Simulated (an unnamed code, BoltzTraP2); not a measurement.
# Band extrema and thermoelectric coefficients of Mg3SbP (invented, antiperovskite type), part 2 of 3

Wanted: the gap, valleys, effective masses and constant-relaxation-time transport of Mg3SbP (invented, antiperovskite type).

unnamed code; DFT PBE, scalar-relativistic, plane waves, PAW.

So far, gap on the ground-state mesh (eV): step 2 (a first look on a coarse mesh) 0.0209; step 3 (relaxing cell and atoms, k-mesh 8×8×8) 0.0695; step 4 (relaxing cell and atoms, k-mesh 8×8×8, smearing width 0.01 eV) 0.0680. The relaxed cell has a = 4.883 Å (conventional setting).

## Step 5: Tight relaxation

The runs that follow take small differences, which need a base closer to rest than an ordinary relaxation gives.

Input file input.yaml:

```yaml
crystal:
  lattice:
    - [4.8825498852, 0.0, 0.0]
    - [0.0, 4.8825498852, 0.0]
    - [0.0, 0.0, 4.8825498852]
  atoms:
    - { symbol: Sb, position: [0.0, 0.0, 0.0] }
    - { symbol: P, position: [0.5, 0.5, 0.5] }
    - { symbol: Mg, position: [0.5, 0.5, 0.0] }
    - { symbol: Mg, position: [0.5, 0.0, 0.5] }
    - { symbol: Mg, position: [0.0, 0.5, 0.5] }
kpoints:
  mp_grid: { grid: [8, 8, 8] }
hamiltonian:
  xc: pbe
scf:
  occupations: { method: gaussian, width: 0.01 }
output:
  forces: true
  stress: true
  eigenvalues: true
  write_density: true
  write_potential: true
  elf: true
  volumetric_format: npy
relax:
  adjacent_minimum: "off"
  f_tol: 0.001
  max_steps: 60
  cell: { stress_tol: 0.01 }
```

The run is started by

```bash
> dft run input.yaml --threads 4 --pin off --max-ram 9216MiB --backend cpu --events-out ev --progress --plain --runs-dir out
```

Numbers of over 12 decimals in the logs are rounded to 6 here.

Log:

```text
[...]
Crystal: 5 atoms, lattice volume = 116.397 Å³
Basis set: ecut = 420 eV, 2301 PW (Γ), exchange–correlation on 72×72×72 points (8 copies of the dense FFT grid, shifted against one another)
Bands: 30, of which v1, the nominal top of the filled ones, is band 25 counted from 1 (24 counted from 0)
Symmetry: 48 space group operations
[...]
k-points: 35 of 512
[...]
SCF iter   1: F=—  HF=-13013.382365 eV  |F-HF|=—  |Δ(HF+E_count)|=         —  Δρ=2.79e-3  dr2=4.00e-2  ethr=1.77e-3  ⟨swp⟩=8.1  Hψ=5391  notcnv=0
[...]
SCF iter   6: F=-13013.369977 eV  HF=-13013.369977 eV  |F-HF|=2.10e-8  |Δ(HF+E_count)|=   4.27e-7  Δρ=8.44e-6  dr2=7.42e-8  ethr=2.00e-10  ⟨swp⟩=13.3  Hψ=8481  notcnv=0
SCF 1 converged in 6 iterations: F = -13013.369977 eV  dr2 = 7.42e-8
[...]
relax step   1: F+E_penalty+E_count = -13013.36997722 eV  Δ(F+E_penalty+E_count) = +0.000e0 eV  max|allowed force component| = 3.470e-29 eV/Å  Δτ_max = 0.0000 Å  P = -0.006 GPa  Ω = 116.397 Å³  (6 SCF iters, dr2 threshold 1.00e-7 eV, accepted)
[...]
SCF iter   6: F=-13013.369977 eV  HF=-13013.369977 eV  |F-HF|=3.64e-12  |Δ(HF+E_count)|=  4.37e-11  Δρ=2.77e-8  dr2=6.62e-13  ethr=1.00e-12  ⟨swp⟩=5.9  Hψ=5282  notcnv=0
SCF 2 converged in 6 iterations: F = -13013.369977 eV  dr2 = 6.62e-13
[...]
relax step   2: F+E_penalty+E_count = -13013.36997723 eV  Δ(F+E_penalty+E_count) = -9.419e-9 eV  max|allowed force component| = 4.557e-29 eV/Å  Δτ_max = 0.0000 Å  P = -0.006 GPa  Ω = 116.397 Å³  stress off target by 5.88e-3 GPa  SCF on the basis re-selected at this cell (its energy is not comparable with the rows above)  (6 SCF iters)
[...]
SCF converged after 6 iterations
Free energy (F): -13013.369977 eV
[...]
Internal energy: -13013.369977 eV  (E = F + TS)
E sigma→0 (E₀):  -13013.369977 eV
Fermi energy:    6.983747 eV
[...]
--- Stress (GPa, compression-positive) ---
       -0.005885      -0.000000       0.000000
        0.000000      -0.005885       0.000000
        0.000000       0.000000      -0.005885
  P = ⅓ Tr σ = -0.0059 GPa (-0.059 kbar)
--- Band table (eV; the first three rows and the last of 35) ---
  k-point 0: bands = [... 21 lower, 3.1758, 6.9495, 6.9495, 6.9495, 7.0174, 7.0174, 7.7725, 11.1685, ... 1 higher]
  k-point 1: bands = [... 21 lower, 3.2255, 6.0684, 6.8175, 6.8175, 7.1110, 7.5294, 8.6154, 10.9306, ... 1 higher]
  k-point 2: bands = [... 21 lower, 3.3584, 5.0839, 6.4872, 6.4872, 7.3885, 8.5360, 9.7782, 10.4385, ... 1 higher]
  k-point 34: bands = [... 21 lower, 2.4369, 4.1301, 4.1301, 4.1301, 10.8221, 10.8221, 10.8221, 12.4985, ... 1 higher]
--- Relaxed structure (1 steps of the walk, 1 accepted, 1 SCFs on fresh bases) ---
[...]
cell:  # Å, volume = 116.3965 Å³
    - [4.8825498852, 0.0, 0.0]
    - [0.0, 4.8825498852, 0.0]
    - [0.0, 0.0, 4.8825498852]
  atoms:
    - { symbol: Sb, position: [0.0, 0.0, 0.0] }
    - { symbol: P, position: [0.5, 0.5, 0.5] }
    - { symbol: Mg, position: [0.5, 0.5, 0.0] }
    - { symbol: Mg, position: [0.5, 0.0, 0.5] }
    - { symbol: Mg, position: [0.0, 0.5, 0.5] }
```

It took 2.5 s on 4 threads of Intel Xeon 6975P-C (Granite Rapids), shared host; peak memory 0.52 GiB; 8.8 s of CPU time.

Little changed from the start: no atom moved by 0.005 Å and no cell edge by 0.1 %.

Numbers from this step:

* pressure: -0.005885 GPa

Electrostatic potential energy in the ac plane at fractional y = 0.500, with atoms of P and Mg within 0.2 Å of it. With pseudopotentials it is smooth inside the atoms' cores, unlike the true potential.

Ten even steps from '_' (-66 eV) to '@' (10 eV), each cell a mean:
```
@@@@@@@@%%**..__--##@@@@@@@@
@@@@@@@@@@%%**++##%%@@@@@@@@
@@@@@@@@@@@@%%%%%%@@@@@@@@@@
@@@@@@@@@@@@%%%%@@@@@@@@@@@@
##%%%%@@@@%%##**##@@@@@@%%##
::++%%@@%%**::..==##@@%%##--
__::##%%%%==____..**%%%%++__
__--##%%%%++..__::##%%%%**..
++##%%@@@@##++==**%%@@@@%%**
%%%%@@@@@@@@%%%%%%@@@@@@@@%%
@@@@@@@@@@@@%%%%@@@@@@@@@@@@
@@@@@@@@@@%%####%%%%@@@@@@@@
@@@@@@@@%%##--::++%%@@@@@@@@
@@@@@@@@%%++____::##@@@@@@@@
```
Columns run along a (4.9 Å; values clipped at the 3rd and 97th percentile), rows up along c (4.9 Å). Atoms in or near the plane, at fractional coordinates: P at (0.50, 0.50), Mg at (0.50, 0.00), Mg at (0.00, 0.50).

Valence density in the ac plane at fractional y = 0.500, with atoms of P and Mg within 0.2 Å of it. It is the smooth field of the valence electrons, not physical close to the nuclei.

Ten steps, logarithmic in the rise over the least value, from '_' (0 e/Å³) to '@' (23 e/Å³), each cell a mean:
```
__________--%%%%**..________
__________..--==::__________
____________......__________
__________....::....________
..______..::::::::::..____..
##++....::::::::::::....::**
@@##::..::::..__::::::..==%%
@@**::..::::::..::::....--%%
==::__....::::::::::..__..--
________....::::::..________
__________........__________
____________::::..__________
__________::**##++__________
__________==@@@@##..________
```
Columns run along a (4.9 Å), rows up along c (4.9 Å). Atoms in or near the plane, at fractional coordinates: P at (0.50, 0.50), Mg at (0.50, 0.00), Mg at (0.00, 0.50).

ELF in the ac plane at fractional y = 0.500, with atoms of P and Mg within 0.2 Å of it. It is the smooth field of the valence electrons, not physical close to the nuclei.

Ten even steps from '_' (0.01) to '@' (0.85), each cell a mean:
```
........__::======..__......
........____::::..__........
......::--------------::....
____::==**%%@@@@@@%%++--..__
..__..**%%@@@@@@@@@@%%--__..
==--..**@@@@==--**@@@@--..==
--==..**@@##____--@@@@--::==
--==..**@@%%::__==@@@@--::==
--....**@@@@%%##@@@@%%--__::
____..++%%@@@@@@@@%%**--____
......--++**********==::....
....................::......
........__..====--____......
........__------==..__......
```
Columns run along a (4.9 Å), rows up along c (4.9 Å). Atoms in or near the plane, at fractional coordinates: P at (0.50, 0.50), Mg at (0.50, 0.00), Mg at (0.00, 0.50).

## Step 6: Band mesh and path

Transport needs the bands over the whole zone. They are solved at fixed density on 10×10×10 points, with empty bands.

input.yaml, the sections that differ from step 5:

```yaml
kpoints:
  mp_grid: { grid: [8, 8, 8] }
  band_path:
    path:
      - [[0.0, 0.0, 0.0], [0.0, 0.5, 0.0], [0.5, 0.5, 0.0], [0.0, 0.0, 0.0], [0.5, 0.5, 0.5], [0.0, 0.5, 0.0]]
      - [[0.5, 0.5, 0.5], [0.5, 0.5, 0.0]]
    npoints: 8
scf:
  occupations: { method: gaussian, width: 0.01 }
  n_extra_bands: 11
output:
  eigenvalues: true
  boltztrap: { nscf_kmesh: [10, 10, 10] }
checkpoint:
  read: start.run
  write: ck
  compress: false
  write_wavefunctions: false
  write_every: 100000
# crystal, hamiltonian: as in step 5
# relax: removed
```

Log:

```text
Warning: checkpoint.read: basis.xc_grid differs: saved 2, current 1 (points along each axis for each point of the dense box; where the key is left out runs that use forces, runs that use the stress, dielectric runs by a finite field, finite-displacement phonons, runs of phonons.displacement_patterns under a GGA or a meta-GGA, phonons by method: dfpt, dielectric runs by the response, runs on support functions, runs on [...]
[...]
Crystal: 5 atoms, lattice volume = 116.397 Å³
Basis set: ecut = 420 eV, 2301 PW (Γ)
Bands: 36, of which v1, the nominal top of the filled ones, is band 25 counted from 1 (24 counted from 0)
Symmetry: 48 space group operations
[...]
k-points: 35 of 512
[...]
SCF iter   1: F=—  HF=-13013.369842 eV  |F-HF|=—  |Δ(HF+E_count)|=         —  Δρ=2.20e-6  dr2=1.75e-9  ethr=1.10e-6  ⟨swp⟩=4.2  Hψ=10076  notcnv=0  defer=1
eigensolver tolerance schedule: the retry pair's looser diagonalisation over-reported the residual by 314578.64 of it (diagonalisation noise at an unbounded share of the residual, at the tolerance the schedule requests for it); recorded, not acted on — ethr = c·dr2/N_el stays at c = 1.0e-1
[...]
SCF iter   2: F=—  HF=-13013.369844 eV  |F-HF|=—  |Δ(HF+E_count)|=   2.52e-6  Δρ=1.43e-6  dr2=1.33e-9  ethr=3.49e-12  ⟨swp⟩=7.8  Hψ=5743  notcnv=0
SCF iter   3: F=-13013.369844 eV  HF=-13013.369844 eV  |F-HF|=3.31e-10  |Δ(HF+E_count)|=  6.00e-10  Δρ=8.26e-7  dr2=4.10e-10  ethr=2.67e-12  ⟨swp⟩=1.0  Hψ=3110  notcnv=0
SCF 1 converged in 3 iterations: F = -13013.369844 eV  dr2 = 4.10e-10
[...]
NSCF: frozen V_eff on 50 k-points
[...]
SCF converged after 3 iterations
Free energy (F): -13013.369844 eV
[...]
Internal energy: -13013.369844 eV  (E = F + TS)
E sigma→0 (E₀):  -13013.369844 eV
Fermi energy:    6.983731 eV
[...]
--- Band table (eV; the first three rows and the last of 35) ---
  k-point 0: bands = [... 21 lower, 3.1758, 6.9495, 6.9495, 6.9495, 7.0174, 7.0174, 7.7726, 11.1685, ... 7 higher]
  k-point 1: bands = [... 21 lower, 3.2255, 6.0684, 6.8175, 6.8175, 7.1110, 7.5294, 8.6154, 10.9306, ... 7 higher]
  k-point 2: bands = [... 21 lower, 3.3583, 5.0839, 6.4872, 6.4872, 7.3885, 8.5360, 9.7781, 10.4385, ... 7 higher]
  k-point 34: bands = [... 21 lower, 2.4369, 4.1302, 4.1302, 4.1302, 10.8221, 10.8221, 10.8221, 12.4985, ... 7 higher]
```

Wall time 3 s (4 threads); peak memory 0.49 GiB.

This step gave:

```yaml
free_energy: -13013.3698 eV
gap_on_the_ground_state_mesh: 0.06794 eV
direct_gap_on_the_ground_state_mesh: 0.06794 eV
```

Electronic bands along the path, in eV, zero at the Fermi level of the run; v1 is the highest filled band, c1 the lowest empty one:

```csv
point,v4,v3,v2,v1,c1,c2,c3,c4
Γ,-3.81,-0.03,-0.03,-0.03,0.03,0.03,0.79,4.18
halfway,-3.62,-1.90,-0.50,-0.50,0.41,1.55,2.79,3.46
X,-3.39,-3.02,-1.00,-1.00,1.25,1.91,3.35,4.52
halfway,-3.30,-1.78,-1.04,-0.72,1.46,1.85,2.72,3.05
M,-3.21,-0.79,-0.79,-0.32,0.43,0.94,1.99,1.99
halfway,-3.48,-2.12,-0.59,-0.56,1.38,1.56,2.58,2.66
Γ,-3.81,-0.03,-0.03,-0.03,0.03,0.03,0.79,4.18
halfway,-4.04,-1.39,-1.39,-1.20,2.21,2.32,2.32,3.41
R,-4.55,-2.85,-2.85,-2.85,3.84,3.84,3.84,5.51
halfway,-4.06,-2.19,-1.52,-0.73,1.61,2.02,2.50,4.22
X,-3.39,-3.02,-1.00,-1.00,1.25,1.91,3.35,4.52
jump to R,-4.55,-2.85,-2.85,-2.85,3.84,3.84,3.84,5.51
halfway,-3.98,-2.00,-1.89,-1.89,1.91,2.99,2.99,3.38
M,-3.21,-0.79,-0.79,-0.32,0.43,0.94,1.99,1.99
```

On this path the gap is direct, 0.07 eV, with the valence top at Γ and the conduction bottom at Γ.

## Step 7: Curvature at the band edges

The curvature is taken from levels at small steps around each extremum, in 13 directions and at two step lengths.

input.yaml, the sections that differ from step 6:

```yaml
kpoints:
  mp_grid: { grid: [8, 8, 8] }
output:
  eigenvalues: true
  eigenstates:
    kpoints:
      - [0.0, 0.0, 0.0]
      - [0.006216656, 0.0, 0.0]
      - [0.0, 0.006216656, 0.0]
      - [0.0, 0.0, 0.006216656]
      - [0.004395839, 0.004395839, 0.0]
      - [0.004395839, -0.004395839, 0.0]
      - [0.004395839, 0.0, 0.004395839]
      - [0.004395839, 0.0, -0.004395839]
      [... 204 more points cut here ...]
# crystal, hamiltonian, scf, checkpoint: as in step 6
```

Log:

```text
[...]
Crystal: 5 atoms, lattice volume = 116.397 Å³
Basis set: ecut = 420 eV, 2301 PW (Γ)
Bands: 36, of which v1, the nominal top of the filled ones, is band 25 counted from 1 (24 counted from 0)
Symmetry: 48 space group operations
[...]
k-points: 35 of 512
[...]
SCF iter   3: F=-13013.369844 eV  HF=-13013.369844 eV  |F-HF|=3.31e-10  |Δ(HF+E_count)|=  6.00e-10  Δρ=8.26e-7  dr2=4.10e-10  ethr=2.67e-12  ⟨swp⟩=1.0  Hψ=3110  notcnv=0
SCF 1 converged in 3 iterations: F = -13013.369844 eV  dr2 = 4.10e-10
[...]
SCF converged after 3 iterations
Free energy (F): -13013.369844 eV
[...]
Internal energy: -13013.369844 eV  (E = F + TS)
E sigma→0 (E₀):  -13013.369844 eV
Fermi energy:    6.983731 eV
[...]
--- Band table (eV; the first three rows and the last of 35) ---
  k-point 0: bands = [... 21 lower, 3.1758, 6.9495, 6.9495, 6.9495, 7.0174, 7.0174, 7.7726, 11.1685, ... 7 higher]
  k-point 1: bands = [... 21 lower, 3.2255, 6.0684, 6.8175, 6.8175, 7.1110, 7.5294, 8.6154, 10.9306, ... 7 higher]
  k-point 2: bands = [... 21 lower, 3.3583, 5.0839, 6.4872, 6.4872, 7.3885, 8.5360, 9.7781, 10.4385, ... 7 higher]
  k-point 34: bands = [... 21 lower, 2.4369, 4.1302, 4.1302, 4.1302, 10.8221, 10.8221, 10.8221, 12.4985, ... 7 higher]
```

Wall time 5.2 s (4 threads); peak memory 0.7 GiB; 20 s of CPU time.

Numbers from this step:

* gap: 0.0679 eV
* least direct gap at the extrema: 0.0679 eV

Principal masses from central differences at 0.008 and 0.03 1/Å; none where several bands meet, where no mass tensor could be fitted or where the gap at the point is too small for a parabola. Band extrema:

```csv
band,point,k1,k2,k3,valleys in the zone,degeneracy,E - E_VBM (eV),direct gap there (eV),m1 (m_e),m2 (m_e),m3 (m_e),DOS mass of one valley (m_e),conductivity mass (m_e),non-parabolicity (1/eV)
conduction,Γ,0,0,0,1,2,0.0679,0.0679,-,-,-,-,-,-
conduction,M,0,-0.5,-0.5,3,1,0.4615,0.7462,0.171,0.171,0.202,0.181,0.18,-
valence,Γ,0,0,0,1,3,0,0.0679,-,-,-,-,-,-
valence,M,0,-0.5,-0.5,3,1,-0.2848,0.7462,0.0716,0.601,0.601,0.296,0.174,1.7
```

Cartesian directions of the cell. Directional masses, by row:

```csv
band,point,branch from the edge,offset from the edge (eV),m along 100 (m_e),m along 010 (m_e),m along 001 (m_e),m along 110 (m_e),m along 101 (m_e),m along 011 (m_e),m along 111 (m_e)
conduction,Γ,1,0,1.05,1.05,1.05,0.099,0.099,0.099,0.0509
conduction,M,1,0,0.201,0.171,0.171,0.185,0.185,0.171,0.18
valence,Γ,1,0,0.719,0.719,0.719,0.721,0.721,0.721,0.0604
valence,M,1,0,0.0716,0.6,0.6,0.128,0.128,0.6,0.174
```

The band alignment (eV, zero at the valence-band maximum):

```csv
,energy (eV)
conduction Γ,0.07
conduction Γ,0.07
conduction M,0.46
valence Γ,0.00
valence Γ,0.00
valence Γ,0.00
valence M,-0.28
```

The refined gap is 0.068 eV, within a few meV of the value on the ground-state mesh. The valence top is threefold here, which spin–orbit coupling would split.

[end of part 2 of 3]

[Launcher and loader lines and one remark on files are left out of these logs.]

[Logs are printed without paths, hosts, clocks, repeated set-up lines and the standing remarks that a program may print on its own settings, such as how far it seeks lower states.]

[Hosts, paths, dates, database ids (printed as entryN), source tags and the programs' standing remarks are cut or masked in the printed files.]
